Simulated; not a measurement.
# Amorphous Si: valence band and core levels, part 4 of 7

Aim: make a small model of amorphous Si and see how disorder spreads its core levels and valence spectrum.

DFT, PBE, plane-wave PAW, default files, scalar-relativistic.

So far. Step 4 (Dynamics at 1540 K): Beyond half the shortest lattice vector, 4.5 Å, g(r) counts periodic images.

## (5) Dynamics at 300 K

A short run with the thermostat set to 300 K, starting from rest and too brief to equilibrate, lets it settle further; the cutoff and mesh are cut down, since only a plausible structure is wanted.

input.yaml reads:

```yaml
crystal:
  lattice:
    - [9.030263927, 0.0, 0.0]
    - [0.0, 9.030263927, 0.0]
    - [0.0, 0.0, 9.030263927]
  atoms:
    - { symbol: Si, position: [-0.1812665744, 0.1235941305, 1.0880667574] }
    - { symbol: Si, position: [0.5084038678, 0.1120765538, 0.7338759432] }
    - { symbol: Si, position: [0.593108003, 0.3698982568, 0.5883520056] }
    - { symbol: Si, position: [0.1991076399, 0.3234018783, 0.8166375215] }
    - { symbol: Si, position: [0.4524046432, 0.4682872152, 0.8014676061] }
    - { symbol: Si, position: [0.8636701261, 0.3065002714, -0.3507131524] }
    - { symbol: Si, position: [1.0852440375, 0.0662413251, 0.3443997075] }
    - { symbol: Si, position: [0.7603168346, 0.539351906, 0.2216137906] }
    - { symbol: Si, position: [0.7975010728, -0.0039382403, 0.8052002184] }
    - { symbol: Si, position: [0.7477404163, 0.2436425861, 0.2916089249] }
    - { symbol: Si, position: [0.1953781281, 0.7308350822, 0.6869520219] }
    - { symbol: Si, position: [0.4523212284, 0.7612670279, 0.645763294] }
    - { symbol: Si, position: [0.9554311079, 0.7710249855, 0.3424923078] }
    - { symbol: Si, position: [0.2641384761, 0.8876881073, 0.4284939348] }
    - { symbol: Si, position: [0.1114372773, 0.4328651759, 0.2722638744] }
    - { symbol: Si, position: [0.4999353837, 0.6150284939, 0.2396405358] }
    - { symbol: Si, position: [0.5446426261, 0.8419305383, 1.10562916] }
    - { symbol: Si, position: [0.6172491538, -0.1571196739, 0.3604134505] }
    - { symbol: Si, position: [0.5534906932, 1.097028126, 0.0214947197] }
    - { symbol: Si, position: [0.5084140122, 0.1400493946, 0.3975698013] }
    - { symbol: Si, position: [0.2961169852, 0.1578036156, 1.0097799077] }
    - { symbol: Si, position: [0.2678133392, 0.2474861806, 0.3578349076] }
    - { symbol: Si, position: [0.6294443487, 0.6179335806, 0.5283529375] }
    - { symbol: Si, position: [0.9317141008, 0.7902040625, 0.6435307741] }
    - { symbol: Si, position: [0.2485535347, 0.6153235305, 1.3960834568] }
    - { symbol: Si, position: [0.8251669255, 0.3888959152, -0.033843112] }
    - { symbol: Si, position: [0.8718981067, 0.4461638549, 0.4095507491] }
    - { symbol: Si, position: [0.3249791036, 0.323968701, 0.5931542279] }
    - { symbol: Si, position: [1.0052592834, -0.2487471887, -0.0756122577] }
    - { symbol: Si, position: [-0.2021670545, 1.0248667603, 0.4504009917] }
    - { symbol: Si, position: [0.6574726911, 0.7442901764, 0.8353507093] }
    - { symbol: Si, position: [0.0909762341, 0.0759501705, 0.0949597234] }
    - { symbol: Si, position: [0.8358225919, 0.5573630258, 0.7563606251] }
    - { symbol: Si, position: [0.0690835613, 0.5286504733, 1.0116317544] }
    - { symbol: Si, position: [0.8268607677, -0.217749181, 0.1168581279] }
    - { symbol: Si, position: [0.5129615851, 0.3340738336, 0.1709680566] }
kpoints:
  mp_grid: { grid: [1, 1, 1] }
scf:
  occupations: { method: fermi_dirac, width: 0.1 }
  n_extra_bands: 24
hamiltonian:
  xc: pbe
  pseudopotentials: { kind: paw }
output:
  forces: true
basis:
  ecutwfc: 320
md:
  timestep: 2.5
  n_steps: 80
  ensemble: nvt_langevin
  temperature: 300
  seed: 1
```

Run with:

```
$ dft run input.yaml --threads 3 --pin off --max-ram 8192MiB --backend cpu --events-out ev --progress --plain --runs-dir out
```

Numbers of over 12 decimals in the logs are rounded to 6 here.

The program printed:

```text
[...]
Crystal: 36 atoms, lattice volume = 736.379 Å³
Basis set: ecut = 320 eV, 9627 PW (Γ), exchange–correlation on 108×108×108 points (8 copies of the dense FFT grid, shifted against one another)
Bands: 96, of which v1, the nominal top of the filled ones, is band 72 counted from 1 (71 counted from 0)
Symmetry: 1 space group operations
k-points: 1
[...]
SCF iter   1: F=—  HF=-22873.016282 eV  |F-HF|=—  |Δ(HF+E_count)|=         —  Δρ=7.30e-3  dr2=1.36e0  ethr=1.77e-3  ⟨swp⟩=7.0  Hψ=476  notcnv=0
[...]
SCF iter  10: F=-22872.765760 eV  HF=-22872.765760 eV  |F-HF|=3.64e-12  |Δ(HF+E_count)|=   5.97e-8  Δρ=6.70e-7  dr2=1.46e-8  ethr=2.50e-11  ⟨swp⟩=5.0  Hψ=336  notcnv=0
SCF 1 converged in 10 iterations: F = -22872.765760 eV  dr2 = 1.46e-8
[...]
md step     0: t =     0.00 fs  T =     0.0 K  F+E_penalty+E_count = -22872.76575983 eV  E_kin = 0.000000 eV  (10 SCF iters)
[...]
SCF iter   6: F=-22872.863617 eV  HF=-22872.863617 eV  |F-HF|=2.47e-10  |Δ(HF+E_count)|=   8.84e-9  Δρ=7.24e-7  dr2=5.57e-9  ethr=2.50e-11  ⟨swp⟩=4.0  Hψ=318  notcnv=0
SCF 2 converged in 6 iterations: F = -22872.863617 eV  dr2 = 5.57e-9
md step     1: t =     2.50 fs  T =    35.9 K  F+E_penalty+E_count = -22872.86361737 eV  E_kin = 0.167085 eV  (6 SCF iters)
[...]
SCF iter   6: F=-22873.139132 eV  HF=-22873.139132 eV  |F-HF|=1.09e-8  |Δ(HF+E_count)|=   4.56e-8  Δρ=1.19e-6  dr2=2.91e-8  ethr=2.33e-11  ⟨swp⟩=5.0  Hψ=322  notcnv=0
SCF 3 converged in 6 iterations: F = -22873.139132 eV  dr2 = 2.91e-8
md step     2: t =     5.00 fs  T =   113.7 K  F+E_penalty+E_count = -22873.13913211 eV  E_kin = 0.529255 eV  (6 SCF iters)
[... from here on, the SCF cycles and remarks between the steps are left out ...]
md step     3: t =     7.50 fs  T =   205.3 K  F+E_penalty+E_count = -22873.54287604 eV  E_kin = 0.955553 eV  (7 SCF iters)
md step     4: t =    10.00 fs  T =   312.9 K  F+E_penalty+E_count = -22874.01847118 eV  E_kin = 1.455966 eV  (7 SCF iters)
md step     5: t =    12.50 fs  T =   438.2 K  F+E_penalty+E_count = -22874.51496742 eV  E_kin = 2.039099 eV  (5 SCF iters)
md step     6: t =    15.00 fs  T =   538.7 K  F+E_penalty+E_count = -22874.99284732 eV  E_kin = 2.506618 eV  (6 SCF iters)
md step     7: t =    17.50 fs  T =   594.9 K  F+E_penalty+E_count = -22875.41626862 eV  E_kin = 2.768148 eV  (5 SCF iters)
md step     8: t =    20.00 fs  T =   680.4 K  F+E_penalty+E_count = -22875.77336359 eV  E_kin = 3.166200 eV  (5 SCF iters)
md step     9: t =    22.50 fs  T =   720.7 K  F+E_penalty+E_count = -22876.06264175 eV  E_kin = 3.353652 eV  (5 SCF iters)
md step    10: t =    25.00 fs  T =   746.7 K  F+E_penalty+E_count = -22876.27281245 eV  E_kin = 3.474849 eV  (7 SCF iters)
md step    11: t =    27.50 fs  T =   754.3 K  F+E_penalty+E_count = -22876.40945955 eV  E_kin = 3.509988 eV  (7 SCF iters)
md step    12: t =    30.00 fs  T =   734.3 K  F+E_penalty+E_count = -22876.47951354 eV  E_kin = 3.416917 eV  (7 SCF iters)
md step    13: t =    32.50 fs  T =   709.2 K  F+E_penalty+E_count = -22876.48388052 eV  E_kin = 3.300019 eV  (6 SCF iters)
md step    14: t =    35.00 fs  T =   683.6 K  F+E_penalty+E_count = -22876.44252802 eV  E_kin = 3.181056 eV  (6 SCF iters)
md step    15: t =    37.50 fs  T =   641.1 K  F+E_penalty+E_count = -22876.38930845 eV  E_kin = 2.983187 eV  (6 SCF iters)
md step    16: t =    40.00 fs  T =   623.2 K  F+E_penalty+E_count = -22876.36342423 eV  E_kin = 2.900165 eV  (6 SCF iters)
md step    17: t =    42.50 fs  T =   595.6 K  F+E_penalty+E_count = -22876.39209147 eV  E_kin = 2.771752 eV  (6 SCF iters)
md step    18: t =    45.00 fs  T =   619.4 K  F+E_penalty+E_count = -22876.47752524 eV  E_kin = 2.882186 eV  (6 SCF iters)
md step    19: t =    47.50 fs  T =   639.9 K  F+E_penalty+E_count = -22876.60982701 eV  E_kin = 2.977567 eV  (7 SCF iters)
md step    20: t =    50.00 fs  T =   627.3 K  F+E_penalty+E_count = -22876.76499071 eV  E_kin = 2.919179 eV  (8 SCF iters)
md step    21: t =    52.50 fs  T =   619.9 K  F+E_penalty+E_count = -22876.91244356 eV  E_kin = 2.884671 eV  (5 SCF iters)
md step    22: t =    55.00 fs  T =   620.6 K  F+E_penalty+E_count = -22877.03679547 eV  E_kin = 2.888106 eV  (6 SCF iters)
md step    23: t =    57.50 fs  T =   603.2 K  F+E_penalty+E_count = -22877.12177359 eV  E_kin = 2.806919 eV  (7 SCF iters)
md step    24: t =    60.00 fs  T =   585.8 K  F+E_penalty+E_count = -22877.16139906 eV  E_kin = 2.725877 eV  (7 SCF iters)
md step    25: t =    62.50 fs  T =   585.4 K  F+E_penalty+E_count = -22877.15800375 eV  E_kin = 2.724077 eV  (7 SCF iters)
md step    26: t =    65.00 fs  T =   569.3 K  F+E_penalty+E_count = -22877.11451665 eV  E_kin = 2.649257 eV  (7 SCF iters)
md step    27: t =    67.50 fs  T =   552.3 K  F+E_penalty+E_count = -22877.04371647 eV  E_kin = 2.569962 eV  (6 SCF iters)
md step    28: t =    70.00 fs  T =   537.2 K  F+E_penalty+E_count = -22876.96759623 eV  E_kin = 2.499788 eV  (6 SCF iters)
md step    29: t =    72.50 fs  T =   518.7 K  F+E_penalty+E_count = -22876.91085374 eV  E_kin = 2.413696 eV  (7 SCF iters)
md step    30: t =    75.00 fs  T =   512.0 K  F+E_penalty+E_count = -22876.88799880 eV  E_kin = 2.382745 eV  (9 SCF iters)
md step    31: t =    77.50 fs  T =   497.8 K  F+E_penalty+E_count = -22876.89205561 eV  E_kin = 2.316598 eV  (6 SCF iters)
md step    32: t =    80.00 fs  T =   465.4 K  F+E_penalty+E_count = -22876.92982312 eV  E_kin = 2.165677 eV  (6 SCF iters)
md step    33: t =    82.50 fs  T =   499.6 K  F+E_penalty+E_count = -22877.00710448 eV  E_kin = 2.324882 eV  (7 SCF iters)
md step    34: t =    85.00 fs  T =   522.6 K  F+E_penalty+E_count = -22877.11244501 eV  E_kin = 2.431898 eV  (7 SCF iters)
md step    35: t =    87.50 fs  T =   533.8 K  F+E_penalty+E_count = -22877.23920168 eV  E_kin = 2.483903 eV  (7 SCF iters)
md step    36: t =    90.00 fs  T =   559.4 K  F+E_penalty+E_count = -22877.37668789 eV  E_kin = 2.602927 eV  (6 SCF iters)
md step    37: t =    92.50 fs  T =   593.1 K  F+E_penalty+E_count = -22877.53210096 eV  E_kin = 2.759753 eV  (7 SCF iters)
md step    38: t =    95.00 fs  T =   608.3 K  F+E_penalty+E_count = -22877.70867957 eV  E_kin = 2.830855 eV  (7 SCF iters)
md step    39: t =    97.50 fs  T =   609.8 K  F+E_penalty+E_count = -22877.88425188 eV  E_kin = 2.837675 eV  (7 SCF iters)
[...]
md step    69: t =   172.50 fs  T =   327.1 K  F+E_penalty+E_count = -22878.58130393 eV  E_kin = 1.521902 eV  (5 SCF iters)
md step    70: t =   175.00 fs  T =   317.4 K  F+E_penalty+E_count = -22878.57524882 eV  E_kin = 1.477141 eV  (8 SCF iters)
md step    71: t =   177.50 fs  T =   310.9 K  F+E_penalty+E_count = -22878.58294202 eV  E_kin = 1.446547 eV  (5 SCF iters)
md step    72: t =   180.00 fs  T =   310.8 K  F+E_penalty+E_count = -22878.60087915 eV  E_kin = 1.446355 eV  (5 SCF iters)
md step    73: t =   182.50 fs  T =   287.1 K  F+E_penalty+E_count = -22878.62896045 eV  E_kin = 1.336168 eV  (5 SCF iters)
md step    74: t =   185.00 fs  T =   266.5 K  F+E_penalty+E_count = -22878.67054095 eV  E_kin = 1.240145 eV  (5 SCF iters)
md step    75: t =   187.50 fs  T =   276.8 K  F+E_penalty+E_count = -22878.72216478 eV  E_kin = 1.287837 eV  (5 SCF iters)
md step    76: t =   190.00 fs  T =   291.3 K  F+E_penalty+E_count = -22878.77881386 eV  E_kin = 1.355729 eV  (5 SCF iters)
md step    77: t =   192.50 fs  T =   292.8 K  F+E_penalty+E_count = -22878.83615523 eV  E_kin = 1.362281 eV  (5 SCF iters)
md step    78: t =   195.00 fs  T =   291.2 K  F+E_penalty+E_count = -22878.88885660 eV  E_kin = 1.355210 eV  (5 SCF iters)
md step    79: t =   197.50 fs  T =   306.9 K  F+E_penalty+E_count = -22878.93182773 eV  E_kin = 1.427996 eV  (5 SCF iters)
[...]
SCF iter   7: F=-22878.966754 eV  HF=-22878.966754 eV  |F-HF|=1.19e-8  |Δ(HF+E_count)|=   4.25e-8  Δρ=1.00e-6  dr2=3.53e-8  ethr=2.50e-11  ⟨swp⟩=5.0  Hψ=325  notcnv=0
SCF 81 converged in 7 iterations: F = -22878.966754 eV  dr2 = 3.53e-8
md step    80: t =   200.00 fs  T =   312.0 K  F+E_penalty+E_count = -22878.96675397 eV  E_kin = 1.451789 eV  (7 SCF iters)
SCF converged after 7 iterations
Free energy (F): -22878.966754 eV
[...]
Internal energy: -22878.705403 eV  (E = F + TS)
E sigma→0 (E₀):  -22878.836079 eV
Entropy (-TS):   -0.261351 eV (-7.260 meV/atom)
Fermi energy:    6.069944 eV
[...]
--- Forces (eV/Å), atoms counted from 1 ---
  atom   1  Si     0.57466467    -0.19458455    -0.36443479
  atom   2  Si     0.15435667     0.01886624     0.16901904
  atom   3  Si    -0.35646530     0.28632994    -0.17961983
  atom   4  Si     0.54346172    -0.37873187    -0.30373322
  atom   5  Si    -0.00737706     0.17797501     0.22906784
  atom   6  Si    -0.27698979    -0.11814653     0.14782418
  atom   7  Si     0.37354161     0.26926923     0.01997917
  atom   8  Si     0.09345480    -0.39052869    -0.21069035
  atom   9  Si    -0.00869091     0.27610661    -0.10638593
  atom  10  Si     0.15316971     0.04165965     0.13740168
  atom  11  Si    -0.21885153     0.02432102    -0.30363058
  atom  12  Si    -0.34523425    -0.54762751    -0.05053447
  atom  13  Si    -0.43243769     0.25231715     0.36666571
  atom  14  Si    -0.01705721     0.63901520     0.08056933
  atom  15  Si     0.03658000    -0.80128002    -0.12113179
  atom  16  Si     0.17065832    -0.10212645     0.06523120
  atom  17  Si     0.60185744     0.07029769    -0.00189437
  atom  18  Si     0.29700614     0.15251158    -0.56239030
  atom  19  Si    -0.48715172    -0.22426136     0.07864427
  atom  20  Si    -0.01919218    -0.12936250    -0.13280217
  atom  21  Si    -0.42611263     0.14593709     0.09635639
  atom  22  Si    -0.52575466    -0.42848406    -0.91294747
  atom  23  Si     0.21341294    -0.75305459     0.14993585
  atom  24  Si    -0.13598436    -0.59757668    -0.11537896
  atom  25  Si     0.31150193    -0.22674881     0.76856668
  atom  26  Si     0.00840777    -0.06729159     0.77446133
  atom  27  Si     0.01290344     0.44515779     0.37447399
  atom  28  Si     0.25427336     0.55111194    -0.20251340
  atom  29  Si    -0.39435303    -0.37427747     0.47244041
  atom  30  Si    -0.12050130     0.10188556     0.24332898
  atom  31  Si     0.08753311    -0.22130397     0.41618785
  atom  32  Si     0.17487882     0.09531683     0.03798826
  atom  33  Si     0.06922060     0.64542266    -0.27380168
  atom  34  Si    -0.51133615     0.80576803     0.15141542
  atom  35  Si    -0.14561324     0.33047888    -0.84440365
  atom  36  Si     0.29821355     0.22562771    -0.09327100
  max |Σ_I F_I| component: 1.08e-5 eV/Å
--- MD trajectory: 80 steps, t = 0.0 → 200.0 fs ---
  final state: T = 312.0 K   F+E_penalty+E_count = -22878.96675397 eV   E_kin = 1.451789 eV
```

It took 96 s on 3 threads of Intel Xeon at 2.80GHz (Skylake/Cascade Lake), shared host; peak memory 0.51 GiB; 3.8 min of CPU time.

The trajectory, sampled:

| time (fs) | T (K) | potential (meV/atom) |
| --- | --- | --- |
| 0.0 | 0 | 0.0 |
| 12.5 | 438 | -48.6 |
| 27.5 | 754 | -101.2 |
| 40.0 | 623 | -99.9 |
| 52.5 | 620 | -115.2 |
| 67.5 | 552 | -118.8 |
| 80.0 | 465 | -115.7 |
| 92.5 | 593 | -132.4 |
| 107.5 | 642 | -157.9 |
| 120.0 | 573 | -157.5 |
| 132.5 | 444 | -150.8 |
| 147.5 | 483 | -164.0 |
| 160.0 | 396 | -164.1 |
| 172.5 | 327 | -161.5 |
| 187.5 | 277 | -165.5 |
| 200.0 | 312 | -172.2 |

Mean square displacement at the end: Si 0.35 Å².

Positions (Å) and forces (eV/Å) at 200.0 fs:

```xyz
36
Lattice="9.030 0.000 0.000 0.000 9.030 0.000 0.000 0.000 9.030" Properties=species:S:1:pos:R:3:forces:R:3 pbc="T T T"
Si   -1.630    0.909    9.402    0.575   -0.195   -0.364
Si    4.665    0.927    6.775    0.154    0.019    0.169
Si    5.406    3.199    5.551   -0.356    0.286   -0.180
Si    1.820    3.384    7.541    0.543   -0.379   -0.304
Si    4.580    3.786    7.863   -0.007    0.178    0.229
Si    8.491    2.755   -3.119   -0.277   -0.118    0.148
Si   10.020   -0.125    3.086    0.374    0.269    0.020
Si    6.748    4.837    1.378    0.093   -0.391   -0.211
Si    7.140    0.532    6.839   -0.009    0.276   -0.106
Si    6.720    1.961    2.528    0.153    0.042    0.137
Si    1.697    6.281    6.621   -0.219    0.024   -0.304
Si    3.746    7.669    6.241   -0.345   -0.548   -0.051
Si    8.341    6.724    3.694   -0.432    0.252    0.367
Si    3.107    7.803    3.727   -0.017    0.639    0.081
Si    0.696    4.181    2.619    0.037   -0.801   -0.121
Si    4.361    5.144    2.201    0.171   -0.102    0.065
Si    4.763    7.224    9.874    0.602    0.070   -0.002
Si    5.929   -0.937    3.597    0.297    0.153   -0.562
Si    4.964    9.722    0.439   -0.487   -0.224    0.079
Si    4.569    1.213    4.127   -0.019   -0.129   -0.133
Si    2.716    1.266    8.515   -0.426    0.146    0.096
Si    2.198    2.191    3.595   -0.526   -0.428   -0.913
Si    5.126    5.994    4.494    0.213   -0.753    0.150
Si    7.893    7.233    6.346   -0.136   -0.598   -0.115
Si    2.240    5.570   12.768    0.312   -0.227    0.769
Si    7.325    3.321   -0.755    0.008   -0.067    0.774
Si    7.555    4.011    3.725    0.013    0.445    0.374
Si    2.894    3.686    5.391    0.254    0.551   -0.203
Si    9.069   -2.121   -0.616   -0.394   -0.374    0.472
Si   -1.149    9.549    4.222   -0.121    0.102    0.243
Si    5.176    6.271    7.414    0.088   -0.221    0.416
Si    0.658    0.054    0.560    0.175    0.095    0.038
Si    7.183    4.914    6.439    0.069    0.645   -0.274
Si    0.379    4.313    9.168   -0.511    0.806    0.151
Si    7.349   -1.783    1.408   -0.146    0.330   -0.844
Si    4.110    2.526    1.898    0.298    0.226   -0.093
```

From the last frames. Pair distribution g(r), Si–Si against r; read off at these points:

| r (Å) | pair distribution g(r), Si–Si |
| --- | --- |
| 0.04 | 0 |
| 0.19 | 0 |
| 0.34 | 0 |
| 0.49 | 0 |
| 0.71 | 0 |
| 0.86 | 0 |
| 1.01 | 0 |
| 1.16 | 0 |
| 1.31 | 0 |
| 1.46 | 0 |
| 1.61 | 0 |
| 1.76 | 0 |
| 1.99 | 0 |
| 2.14 | 0 |
| 2.29 | 0.173 |
| 2.44 | 1.88 |
| 2.51 | 4.08 |
| 2.59 | 2.45 |
| 2.74 | 1.61 |
| 2.89 | 0.958 |
| 3.11 | 1.15 |
| 3.26 | 0.170 |
| 3.41 | 0.634 |
| 3.56 | 1.50 |
| 3.71 | 0.667 |
| 3.86 | 0.970 |
| 4.01 | 1.44 |
| 4.24 | 1.08 |
| 4.39 | 0.971 |
| 4.54 | 1.16 |
| 4.69 | 0.905 |
| 4.84 | 0.895 |
| 4.91 | 1.26 |
| 4.99 | 1.01 |
| 5.14 | 0.868 |
| 5.29 | 0.819 |
| 5.51 | 1.16 |
| 5.66 | 1.06 |
| 5.81 | 0.825 |
| 5.96 | 1.12 |

Beyond half the shortest lattice vector, 4.5 Å, g(r) counts periodic images.

Numbers from this step:

```yaml
free_energy: -22878.9668 eV
energy_at_zero_smearing: -22878.8361 eV
smearing_term_ts: 0.2614 eV
fermi_energy: 6.070 eV
gap_by_band_count: 0.2925 eV
```

(Continued in part 5 of 7.)

[Logs are printed without paths, hosts, clocks, repeated set-up lines and the standing remarks that a program may print on its own settings, such as how far it seeks lower states.]

[Hosts, paths, dates, database ids (printed as entryN), source tags and the programs' standing remarks are cut or masked in the printed files.]

[Maps of the electrostatic potential energy from the program leave out the sawtooth potential of an applied field or a dipole correction, so their vacuum need not be flat; work functions include it.]
